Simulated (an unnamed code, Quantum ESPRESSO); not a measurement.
# Mode couplings of Ag (Fm-3m) in a second program, part 2 of 4

Each step names its level of theory.

So far. Step 2 (Relaxation): The largest force is now zero by symmetry and the largest stress component 0.0011 GPa. Step 3 (Second program, ground state): With these potentials, mesh and smearing the cell is at -1.0 GPa. The relaxed cell has a = 4.151 Å (conventional setting).

**4. Phonons and couplings with ph.x: Fermi–Dirac smearing of 0.1 eV**

Level of this step: DFT PBE, scalar-relativistic, plane waves, GBRV ultrasoft pseudopotentials (Quantum ESPRESSO).

ph.x gives each mode's frequency and linewidth; λ of a mode follows from Gaussian double-delta sums over the k mesh, here at four widths.

ph.in reads:

```
phonons and couplings
&inputph
   prefix = 'x'
   outdir = './tmp'
   tr2_ph = 1.0d-15
   fildyn = 'x.dyn'
   fildvscf = 'dvscf'
   ldisp = .true.
   nq1 = 3
   nq2 = 3
   nq3 = 3
   electron_phonon = 'simple'
   el_ph_ngauss = 0
   el_ph_sigma = 0.00734986
   el_ph_nsigma = 4
   alpha_mix(1) = 0.5
   amass(1) = 107.8682
/
```

The run is started by

```sh
$ OMP_NUM_THREADS=1 mpirun -n 4 ph.x -nk 4 -in ph.in > ph.x.log
```

The program printed:

```text
[banner, memory and clock lines left out]
Program PHONON v.7.5

     ./tmp/x.save/

     IMPORTANT: XC functional enforced from input :
     Exchange-correlation= PBE
                           (   1   4   3   4   0   0   0)
     Any further DFT definition will be discarded
     Please, verify this is what you really want

     G-vector sticks info

     Reading collected, re-writing distributed wavefunctions in ./tmp/

     Dynamical matrices for ( 3, 3, 3)  uniform grid of q-points
     (   4 q-points):
       N         xq(1)         xq(2)         xq(3)
       1   0.000000000   0.000000000   0.000000000
       2   0.235702260   0.235702260  -0.235702260
       3   0.471404521   0.000000000  -0.000000000
       4  -0.000000000  -0.471404521   0.471404521

     Number and degeneracy of irreps per q-point
       N         xq(1)         xq(2)         xq(3)   N irreps
       1   0.000000000   0.000000000   0.000000000       1
        3
       2   0.235702260   0.235702260  -0.235702260       2
        1   2
       3   0.471404521   0.000000000  -0.000000000       2
        1   2
       4  -0.000000000  -0.471404521   0.471404521       3
     No degeneracy

     Saving dvscf to file. Distribute only q points, not irreducible representations.

     Calculation of q =    0.0000000   0.0000000   0.0000000

     phonons and couplings

     bravais-lattice index     =            0
     lattice parameter (alat)  =       5.5464  a.u.
     unit-cell volume          =     120.6460 (a.u.)^3
     number of atoms/cell      =            1
     number of atomic types    =            1
     kinetic-energy cut-off    =      45.0000  Ry
     charge density cut-off    =     360.0000  Ry
     convergence threshold     =      1.0E-15
     beta                      =       0.5000
     number of iterations used =            4
     Exchange-correlation= PBE
                           (   1   4   3   4   0   0   0)

     celldm(1)=    5.54638  celldm(2)=    0.00000  celldm(3)=    0.00000
     celldm(4)=    0.00000  celldm(5)=    0.00000  celldm(6)=    0.00000

     crystal axes: (cart. coord. in units of alat)
               a(1) = (  0.0000  0.7071  0.7071 )
               a(2) = (  0.7071  0.0000  0.7071 )
               a(3) = (  0.7071  0.7071  0.0000 )

     reciprocal axes: (cart. coord. in units 2 pi/alat)
               b(1) = ( -0.7071  0.7071  0.7071 )
               b(2) = (  0.7071 -0.7071  0.7071 )
               b(3) = (  0.7071  0.7071 -0.7071 )

     Atoms inside the unit cell:

     Cartesian axes

     site n.  atom      mass           positions (alat units)
        1  Ag    107.8682   tau(    1) = (    0.00000    0.00000    0.00000  )

     Computing dynamical matrix for
                    q = (   0.0000000   0.0000000   0.0000000 )

     49 Sym.Ops. (with q -> -q+G )

     G cutoff =  280.5184  (  13851 G-vectors)     FFT grid: ( 36, 36, 36)
     G cutoff =  140.2592  (   4957 G-vectors)  smooth grid: ( 24, 24, 24)

     number of k points=    72  Fermi-Dirac smearing, width (Ry)=  0.0073

     PseudoPot. # 1 for Ag read from file:
     ./pseudo/Ag.upf
     Pseudo is Ultrasoft + core correction, Zval = 19.0
     Using radial grid of  887 points,  6 beta functions with:
                l(1) =   0
                l(2) =   0
                l(3) =   1
                l(4) =   1
                l(5) =   2
                l(6) =   2
     Q(r) pseudized with  6 coefficients,  rinner =    1.300   1.300   1.300
                                                       1.300   1.300

     Mode symmetry, O_h (m-3m)  point group:

     Atomic displacements:
     There are    1 irreducible representations

     Representation     1      3 modes -  To be done

     Alpha used in Ewald sum =   2.8000

     Representation #   1 modes #   1   2   3

     Self-consistent Calculation

     Pert. #  1: Fermi energy shift (Ry) =    -2.2058E-24     7.5232E-37
     Pert. #  2: Fermi energy shift (Ry) =     1.5165E-24     2.5704E-36
     Pert. #  3: Fermi energy shift (Ry) =     5.7903E-24    -4.8901E-36

      thresh= 1.000E-02 alpha_mix =  0.500 |ddv_scf|^2 =  1.069E-05

     Pert. #  1: Fermi energy shift (Ry) =    -1.3269E-24     5.2897E-38
     Pert. #  2: Fermi energy shift (Ry) =    -9.9520E-25     7.3468E-39
     Pert. #  3: Fermi energy shift (Ry) =    -8.2072E-25    -4.8979E-39

      thresh= 3.270E-04 alpha_mix =  0.500 |ddv_scf|^2 =  6.090E-07

     Pert. #  1: Fermi energy shift (Ry) =     3.4466E-26     0.0000E+00
     Pert. #  2: Fermi energy shift (Ry) =     5.1699E-26    -6.3673E-39
     Pert. #  3: Fermi energy shift (Ry) =    -8.6165E-27    -7.3468E-40

      thresh= 7.804E-05 alpha_mix =  0.500 |ddv_scf|^2 =  6.128E-10

     Pert. #  1: Fermi energy shift (Ry) =    -4.3082E-27     5.5867E-40
     Pert. #  2: Fermi energy shift (Ry) =    -2.5042E-26     2.0472E-40
     Pert. #  3: Fermi energy shift (Ry) =    -8.3472E-27    -1.9132E-41

      thresh= 2.475E-06 alpha_mix =  0.500 |ddv_scf|^2 =  6.004E-12

     Pert. #  1: Fermi energy shift (Ry) =    -6.4623E-27     2.2959E-41
     Pert. #  2: Fermi energy shift (Ry) =     8.0779E-27     3.6352E-41
     Pert. #  3: Fermi energy shift (Ry) =     7.5394E-27     1.3393E-41

      thresh= 2.450E-07 alpha_mix =  0.500 |ddv_scf|^2 =  4.190E-13

     Pert. #  1: Fermi energy shift (Ry) =    -4.3082E-27     9.5662E-42
     Pert. #  2: Fermi energy shift (Ry) =     2.6926E-27     1.7937E-41
     Pert. #  3: Fermi energy shift (Ry) =     2.1541E-27     2.3915E-42

      thresh= 6.473E-08 alpha_mix =  0.500 |ddv_scf|^2 =  1.444E-15

     Pert. #  1: Fermi energy shift (Ry) =     2.8004E-26     7.6530E-42
     Pert. #  2: Fermi energy shift (Ry) =    -3.2312E-26     1.0642E-41
     Pert. #  3: Fermi energy shift (Ry) =    -8.6165E-27    -2.1524E-42

      thresh= 3.800E-09 alpha_mix =  0.500 |ddv_scf|^2 =  5.036E-17

     End of self-consistent calculation

     Convergence has been achieved

     Number of q in the star =    1
     List of q in the star:
          1   0.000000000   0.000000000   0.000000000

     Diagonalizing the dynamical matrix

     q = (    0.000000000   0.000000000   0.000000000 )

 **************************************************************************
     freq (    1) =       0.131657 [THz] =       4.391604 [cm-1]
     freq (    2) =       0.131657 [THz] =       4.391604 [cm-1]
     freq (    3) =       0.131657 [THz] =       4.391604 [cm-1]
 **************************************************************************

     Mode symmetry, O_h (m-3m)  point group:

     freq (   1-   3) =          4.4  [cm-1]   --> T_1u G_15  G_4- I

     Gaussian Broadening:   0.007 Ry, ngauss=   0
[...]
kinetic-energy cutoff     =      45.0000  Ry
     charge density cutoff     =     360.0000  Ry
     Exchange-correlation= PBE
                           (   1   4   3   4   0   0   0)

     celldm(1)=   5.546376  celldm(2)=   0.000000  celldm(3)=   0.000000
     celldm(4)=   0.000000  celldm(5)=   0.000000  celldm(6)=   0.000000

     crystal axes: (cart. coord. in units of alat)
               a(1) = (   0.000000   0.707107   0.707107 )
               a(2) = (   0.707107   0.000000   0.707107 )
               a(3) = (   0.707107   0.707107   0.000000 )

     reciprocal axes: (cart. coord. in units 2 pi/alat)
               b(1) = ( -0.707107  0.707107  0.707107 )
               b(2) = (  0.707107 -0.707107  0.707107 )
               b(3) = (  0.707107  0.707107 -0.707107 )

     PseudoPot. # 1 for Ag read from file:
     ./pseudo/Ag.upf
     Pseudo is Ultrasoft + core correction, Zval = 19.0
     Using radial grid of  887 points,  6 beta functions with:
[...]
l(5) =   2
                l(6) =   2
     Q(r) pseudized with  6 coefficients,  rinner =    1.300   1.300   1.300
                                                       1.300   1.300

     atomic species   valence    mass     pseudopotential
     Ag               19.00   107.86820     Ag( 1.00)

     48 Sym. Ops., with inversion, found

   Cartesian axes

     site n.     atom                  positions (alat units)
         1        Ag     tau(   1) = (   0.0000000   0.0000000   0.0000000  )

     number of k points=  1020  Fermi-Dirac smearing, width (Ry)=  0.0073

     Number of k-points >= 100: set verbosity='high' to print them.

     Dense  grid:    13851 G-vectors     FFT dimensions: (  36,  36,  36)

     Smooth grid:     4957 G-vectors     FFT dimensions: (  24,  24,  24)

     The potential is recalculated from file :
     ./tmp/_ph0/x.q_4/x.save/charge-density

     Starting wfcs are   13 atomic +    4 random wfcs

     Band Structure Calculation
     Davidson diagonalization with overlap

     ethr =  5.26E-11,  avg # of iterations = 15.6

     End of band structure calculation

     Number of k-points >= 100: set verbosity='high' to print the bands.

     the Fermi energy is    16.2691 ev

     Writing config to output data dir ./tmp/_ph0/x.q_4/x.save/ :
     XML data file

     phonons and couplings

     bravais-lattice index     =            0
     lattice parameter (alat)  =       5.5464  a.u.
     unit-cell volume          =     120.6460 (a.u.)^3
     number of atoms/cell      =            1
     number of atomic types    =            1
     kinetic-energy cut-off    =      45.0000  Ry
     charge density cut-off    =     360.0000  Ry
     convergence threshold     =      1.0E-15
     beta                      =       0.5000
     number of iterations used =            4
     Exchange-correlation= PBE
                           (   1   4   3   4   0   0   0)

     celldm(1)=    5.54638  celldm(2)=    0.00000  celldm(3)=    0.00000
     celldm(4)=    0.00000  celldm(5)=    0.00000  celldm(6)=    0.00000

     crystal axes: (cart. coord. in units of alat)
               a(1) = (  0.0000  0.7071  0.7071 )
               a(2) = (  0.7071  0.0000  0.7071 )
               a(3) = (  0.7071  0.7071  0.0000 )

     reciprocal axes: (cart. coord. in units 2 pi/alat)
               b(1) = ( -0.7071  0.7071  0.7071 )
               b(2) = (  0.7071 -0.7071  0.7071 )
               b(3) = (  0.7071  0.7071 -0.7071 )

     Atoms inside the unit cell:

     Cartesian axes

     site n.  atom      mass           positions (alat units)
        1  Ag    107.8682   tau(    1) = (    0.00000    0.00000    0.00000  )

     Computing dynamical matrix for
                    q = (  -0.0000000  -0.4714045   0.4714045 )

      4 Sym.Ops. (no q -> -q+G )

     G cutoff =  280.5184  (  13851 G-vectors)     FFT grid: ( 36, 36, 36)
     G cutoff =  140.2592  (   4957 G-vectors)  smooth grid: ( 24, 24, 24)

     number of k points=  1020  Fermi-Dirac smearing, width (Ry)=  0.0073

     PseudoPot. # 1 for Ag read from file:
     ./pseudo/Ag.upf
     Pseudo is Ultrasoft + core correction, Zval = 19.0
     Using radial grid of  887 points,  6 beta functions with:
                l(1) =   0
                l(2) =   0
                l(3) =   1
                l(4) =   1
                l(5) =   2
                l(6) =   2
     Q(r) pseudized with  6 coefficients,  rinner =    1.300   1.300   1.300
                                                       1.300   1.300

     Mode symmetry, C_2v (mm2)  point group:

     Atomic displacements:
     There are    3 irreducible representations

     Representation     1      1 modes -  To be done

     Representation     2      1 modes -  To be done

     Representation     3      1 modes -  To be done

     Alpha used in Ewald sum =   2.8000

     Representation #   1 mode #   1

     Self-consistent Calculation

[...]
End of self-consistent calculation

     Convergence has been achieved

     Representation #   2 mode #   2

     Self-consistent Calculation

[...]
End of self-consistent calculation

     Convergence has been achieved

     Representation #   3 mode #   3

     Self-consistent Calculation

      thresh= 1.000E-02 alpha_mix =  0.500 |ddv_scf|^2 =  5.508E-04

      thresh= 2.347E-03 alpha_mix =  0.500 |ddv_scf|^2 =  1.407E-05

      thresh= 3.752E-04 alpha_mix =  0.500 |ddv_scf|^2 =  3.288E-07

      thresh= 5.734E-05 alpha_mix =  0.500 |ddv_scf|^2 =  1.126E-09

      thresh= 3.355E-06 alpha_mix =  0.500 |ddv_scf|^2 =  2.699E-11

      thresh= 5.196E-07 alpha_mix =  0.500 |ddv_scf|^2 =  1.389E-12

      thresh= 1.179E-07 alpha_mix =  0.500 |ddv_scf|^2 =  7.763E-15

      thresh= 8.811E-09 alpha_mix =  0.500 |ddv_scf|^2 =  3.834E-16

     End of self-consistent calculation

     Convergence has been achieved

     Number of q in the star =   12
     List of q in the star:
[...]
5  -0.471404521   0.471404521   0.000000000
          6   0.471404521  -0.471404521   0.000000000
          7  -0.471404521  -0.471404521  -0.000000000
          8   0.000000000   0.471404521  -0.471404521
          9   0.471404521  -0.000000000  -0.471404521
         10   0.471404521  -0.000000000   0.471404521
         11  -0.471404521   0.000000000  -0.471404521
         12  -0.471404521  -0.000000000   0.471404521

     Diagonalizing the dynamical matrix

     q = (   -0.000000000  -0.471404521   0.471404521 )

 **************************************************************************
     freq (    1) =       2.603519 [THz] =      86.844047 [cm-1]
     freq (    2) =       3.853275 [THz] =     128.531422 [cm-1]
     freq (    3) =       3.907444 [THz] =     130.338319 [cm-1]
 **************************************************************************

     Mode symmetry, C_2v (mm2)  point group:

     freq (   1-   1) =         86.8  [cm-1]   --> B_1  D_3  S_3
     freq (   2-   2) =        128.5  [cm-1]   --> B_2  D_4  S_4
     freq (   3-   3) =        130.3  [cm-1]   --> A_1  D_1  S_1

     Gaussian Broadening:   0.007 Ry, ngauss=   0
     DOS =  2.273945 states/spin/Ry/Unit Cell at Ef= 16.277975 eV
     double delta at Ef = 57.293276
[...]
Gaussian Broadening:   0.015 Ry, ngauss=   0
     DOS =  2.196063 states/spin/Ry/Unit Cell at Ef= 16.262630 eV
     double delta at Ef = 21.426101
[...]
lambda(    2)=  0.1283   gamma=    3.99 GHz
     lambda(    3)=  0.1072   gamma=    3.43 GHz

     Gaussian Broadening:   0.022 Ry, ngauss=   0
     DOS =  2.223061 states/spin/Ry/Unit Cell at Ef= 16.273751 eV
     double delta at Ef = 14.319283
     lambda(    1)=  0.1052   gamma=    1.51 GHz
     lambda(    2)=  0.0840   gamma=    2.65 GHz
     lambda(    3)=  0.1078   gamma=    3.49 GHz

     Gaussian Broadening:   0.029 Ry, ngauss=   0
     DOS =  2.159744 states/spin/Ry/Unit Cell at Ef= 16.290346 eV
     double delta at Ef = 11.493753
     lambda(    1)=  0.0754   gamma=    1.05 GHz
     lambda(    2)=  0.0726   gamma=    2.22 GHz
     lambda(    3)=  0.1014   gamma=    3.19 GHz
```

Numbers from this step:

```
highest frequency, solved or plainly interpolated : 138.2 cm⁻¹
omega log against width                           : 13.79, 13.95, 13.69, 13.49 meV, at widths 0.1 to 0.4 eV
```

As ph.x prints them, no sum rule imposed; at the zone centre the sum is no linewidth. Double-delta sums:

| q1 | q2 | q3 | star | mode | omega (meV) | lambda_q, sigma 0.1 eV | lambda_q, sigma 0.2 eV | lambda_q, sigma 0.3 eV | lambda_q, sigma 0.4 eV | half width at sigma 0.2 (meV) |
| --- | --- | --- | --- | --- | --- | --- | --- | --- | --- | --- |
| 0 | 0 | 0 | 1 | 1 | 0.5445 | 0 | 0 | 0 | 0 | 0 |
| 0 | 0 | 0 | 1 | 2 | 0.5445 | 0 | 0 | 0 | 0 | 0 |
| 0 | 0 | 0 | 1 | 3 | 0.5445 | 0 | 0 | 0 | 0 | 0 |
| 0 | 0 | 0.3333 | 8 | 1 | 7.513 | 0.0032 | 0.011 | 0.0292 | 0.0356 | 3.31e-4 |
| 0 | 0 | 0.3333 | 8 | 2 | 7.513 | 0.0032 | 0.011 | 0.0292 | 0.0356 | 3.31e-4 |
| 0 | 0 | 0.3333 | 8 | 3 | 17.13 | 0.1655 | 0.0821 | 0.0684 | 0.0636 | 0.0122 |
| 0 | 0.3333 | 0.3333 | 6 | 1 | 11.26 | 0.1563 | 0.0513 | 0.0373 | 0.0351 | 0.003309 |
| 0 | 0.3333 | 0.3333 | 6 | 2 | 11.26 | 0.1563 | 0.0513 | 0.0373 | 0.0351 | 0.003309 |
| 0 | 0.3333 | 0.3333 | 6 | 3 | 17.11 | 0.5451 | 0.2274 | 0.1344 | 0.0886 | 0.03375 |
| 0 | 0.3333 | -0.3333 | 12 | 1 | 10.77 | 0.4831 | 0.1828 | 0.1052 | 0.0754 | 0.01075 |
| 0 | 0.3333 | -0.3333 | 12 | 2 | 15.94 | 0.3957 | 0.1283 | 0.084 | 0.0726 | 0.0165 |
| 0 | 0.3333 | -0.3333 | 12 | 3 | 16.16 | 0.0875 | 0.1072 | 0.1078 | 0.1014 | 0.01419 |

Mean over the q mesh without its centre; few wavevectors enter, so none of the widths can be taken as converged. The coupling constant λ, lambda by Gaussian width:

```
Gaussian width (eV)  coupling constant λ, lambda
              0.100                        0.697
              0.200                        0.301
              0.300                        0.224
              0.400                        0.193
```

λ runs from 0.697 at 0.1 eV to 0.193 at 0.4 eV.

(Part 2 of 4 ends here.)

[Logs are printed without paths, hosts, clocks, repeated set-up lines and the standing remarks that a program may print on its own settings, such as how far it seeks lower states.]

[Hosts, paths, dates, database ids (printed as entryN), source tags and the programs' standing remarks are cut or masked in the printed files.]
